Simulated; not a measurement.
# What W2CO2 monolayer distorts into, part 3 of 3

Aim: this structure of W2CO2 monolayer is to be tested for unstable modes, and one is followed downhill.

DFT PBE, scalar-relativistic, plane waves, PAW; PAW set soft_1.

So far. Step 4 (The mode frozen in, largest atomic shift 0.08 Å): The energy, extrapolated to zero smearing, is -3.30 meV/atom against the undistorted cell. Step 5 (Energy along the mode, all amplitudes (two of the runs …): The lowest of the steps tried is at 0.08 Å, 3.30 meV/atom below the parent; the bottom of the well need not coincide with a step.

### 6. Relaxing from the distorted cell (continued)

ELF in the bc plane at fractional x = 0.518, with atoms of C and W and O within 0.2 Å of it. It is the smooth field of the valence electrons, not physical close to the nuclei.

Ten even steps from '_' (0.00) to '@' (0.76), each cell a mean:
```
____________________________
____________________________
____________________________
____________________________
____________________________
____________________________
____________________________
____________________________
____________________________
____________________________
____________________________
____________________________
____________________________
__......____________________
##@@@@@@%%==______________::
==******++----==----**####**
====----++%%##++%%##====++++
++%%##%%++--++++====++++++==
++......________..##@@@@@@@@
____________________::::::..
____________________________
____________________________
____________________________
____________________________
```
Columns run along b (5.2 Å), rows up along c (32.6 Å). Atoms in or near the plane, at fractional coordinates: C at (0.50, 0.31), W at (0.84, 0.34), W at (0.16, 0.27), O at (0.17, 0.37), O at (0.83, 0.24).

Valence density in the bc plane at fractional x = 0.518, with atoms of C and W and O within 0.2 Å of it. It is the smooth field of the valence electrons, not physical close to the nuclei.

Ten steps, logarithmic in the rise over the least value, from '_' (0.0 e/Å³) to '@' (4.7 e/Å³), each cell a mean:
```
____________________________
____________________________
____________________________
____________________________
____________________________
____________________________
____________________________
____________________________
____________________________
____________________________
____________________________
____________________________
____________________________
____________________________
==##@@%%++::..__......::::::
**##%%##++==--====++%%@@@@%%
++****++++**######****####**
##@@@@@@##++========++##**++
==------::......::==##@@@@**
____________________________
____________________________
____________________________
____________________________
____________________________
```
Columns run along b (5.2 Å), rows up along c (32.6 Å). Atoms in or near the plane, at fractional coordinates: C at (0.50, 0.31), W at (0.84, 0.34), W at (0.16, 0.27), O at (0.17, 0.37), O at (0.83, 0.24).

Electrostatic potential energy in the bc plane at fractional x = 0.518, with atoms of C and W and O within 0.2 Å of it. With pseudopotentials it is smooth inside the atoms' cores, unlike the true potential.

Ten even steps from '_' (-43 eV) to '@' (0 eV), each cell a mean:
```
@@@@@@@@@@@@@@@@@@@@@@@@@@@@
@@@@@@@@@@@@@@@@@@@@@@@@@@@@
@@@@@@@@@@@@@@@@@@@@@@@@@@@@
@@@@@@@@@@@@@@@@@@@@@@@@@@@@
@@@@@@@@@@@@@@@@@@@@@@@@@@@@
@@@@@@@@@@@@@@@@@@@@@@@@@@@@
@@@@@@@@@@@@@@@@@@@@@@@@@@@@
@@@@@@@@@@@@@@@@@@@@@@@@@@@@
@@@@@@@@@@@@@@@@@@@@@@@@@@@@
@@@@@@@@@@@@@@@@@@@@@@@@@@@@
@@@@@@@@@@@@@@@@@@@@@@@@@@@@
@@@@@@@@@@@@@@@@@@@@@@@@@@@@
@@@@@@@@@@@@@@@@@@@@@@@@@@@@
@@@@@@@@@@@@@@@@@@@@@@@@@@@@
@@**==++%%@@@@@@@@@@@@%%%%@@
++++++++##%%%%%%##++..____..
**++++**##++....--**++====++
::______::**##%%%%%%##******
%%%%%%%%%%@@@@@@@@@@++----**
@@@@@@@@@@@@@@@@@@@@@@@@@@@@
@@@@@@@@@@@@@@@@@@@@@@@@@@@@
@@@@@@@@@@@@@@@@@@@@@@@@@@@@
@@@@@@@@@@@@@@@@@@@@@@@@@@@@
@@@@@@@@@@@@@@@@@@@@@@@@@@@@
```
Columns run along b (5.2 Å; values clipped at the 3rd and 97th percentile), rows up along c (32.6 Å). Atoms in or near the plane, at fractional coordinates: C at (0.50, 0.31), W at (0.84, 0.34), W at (0.16, 0.27), O at (0.17, 0.37), O at (0.83, 0.24).

The distorted start has space group P2/c; the relaxation ends in P2/c.

### 7. The phases reached

The phases reached along the modes that were followed are set side by side.

Energies are those of the first relaxation, on the mesh of the frozen mode; space group, volume and gap are those of the last relaxation. Phases, by row:

| mode frozen in | space group | energy from parent (meV/atom) | volume (Å³/atom) | gap on mesh (eV) | lowest zone-centre optical mode (cm⁻¹) | largest shift (Å) |
| --- | --- | --- | --- | --- | --- | --- |
| parent | P-3m1 | 0 | 54.69 | 0 | – | – |
| q = (0, -0.5, 0), 89i cm⁻¹ | P2_1/m | -24.81 | 50.59 | 0 | – | 0.455 |
| q = (0, -0.5, 0), 85i cm⁻¹ | P2/c | -11.17 | 55.13 | 0 | – | 0.143 |

### 8. Summary of results

```yaml
unstable_mode_of_the_parent: q = (0, -0.5, 0), 85i cm⁻¹
depth_at_the_lowest_point_sampled: 3.30 meV/atom
largest_atomic_shift_at_that_point: 0.08 Å
space_group_reached_within_0p01_a: P2/c
energy_gained_over_the_parent_first_relaxation_on_the_mesh_of_the_frozen_mode: 11.2 meV/atom
area_per_atom_phase_reached: 1.69 Å²
```

What this shows: Along this mode the structure falls into P2/c, 11.2 meV/atom below the parent. At the parent's cell the well is 3.298 meV/atom deep on the steps tried, with its lowest point at a shift of 0.08 Å. Relaxing atoms and cell changes the gain by +7.87 meV/atom against the lowest step (energies at zero smearing). Most of the total comes from this relaxation. The modes of the phase reached were not computed on this path. Of the 2 patterns followed to their end from this parent, this one ends 13.6 meV/atom above the lowest, P2_1/m. Each path keeps the symmetry of its pattern, so a lower phase may lie along a pattern not tried. With no gap, or one that is small against the smearing, the frequencies hang on the k mesh and the smearing, most of all near Kohn anomalies. In a sheet or slab the interpolated bending branch near Γ is rough, since the rotational sum rule isn't imposed. Spin-orbit coupling is left out, which can matter for the heavy elements here. The starting cell was built on a prototype and not taken from a measurement.

Wall times in the study that this comes from, which may hold more runs than are used here (PBE, W2CO2, cutoff 420 eV), all on 4 threads of Arm Neoverse V1, shared host:

| run | atoms | k-mesh | q-mesh | runs | wall time |
| --- | --- | --- | --- | --- | --- |
| SCF | 5 | 9×9×1 | – | 1 | 2.2 s |
| cell relaxation | 5 | 9×9×1 | – | 1 | 25 s |
| cell relaxation | 5 | 15×15×1 | – | 1 | 21 s |
| cell relaxation | 5 | 18×18×1 | – | 1 | 49 s |
| DFPT phonons | 5 | 18×18×1 | – | 1 | 4.6 min |
| DFPT phonons | 5 | 20×20×1 | 4×4×1 | 1 | 39 min |
| SCF | 10 | 12×8×1 | – | 10 | 27 to 38 s each |
| cell relaxation | 10 | 12×8×1 | – | 2 | 8.3 to 15 min each |

[Logs are printed without paths, hosts, clocks, repeated set-up lines and the standing remarks that a program may print on its own settings, such as how far it seeks lower states.]

[Hosts, paths, dates, database ids (printed as entryN), source tags and the programs' standing remarks are cut or masked in the printed files.]
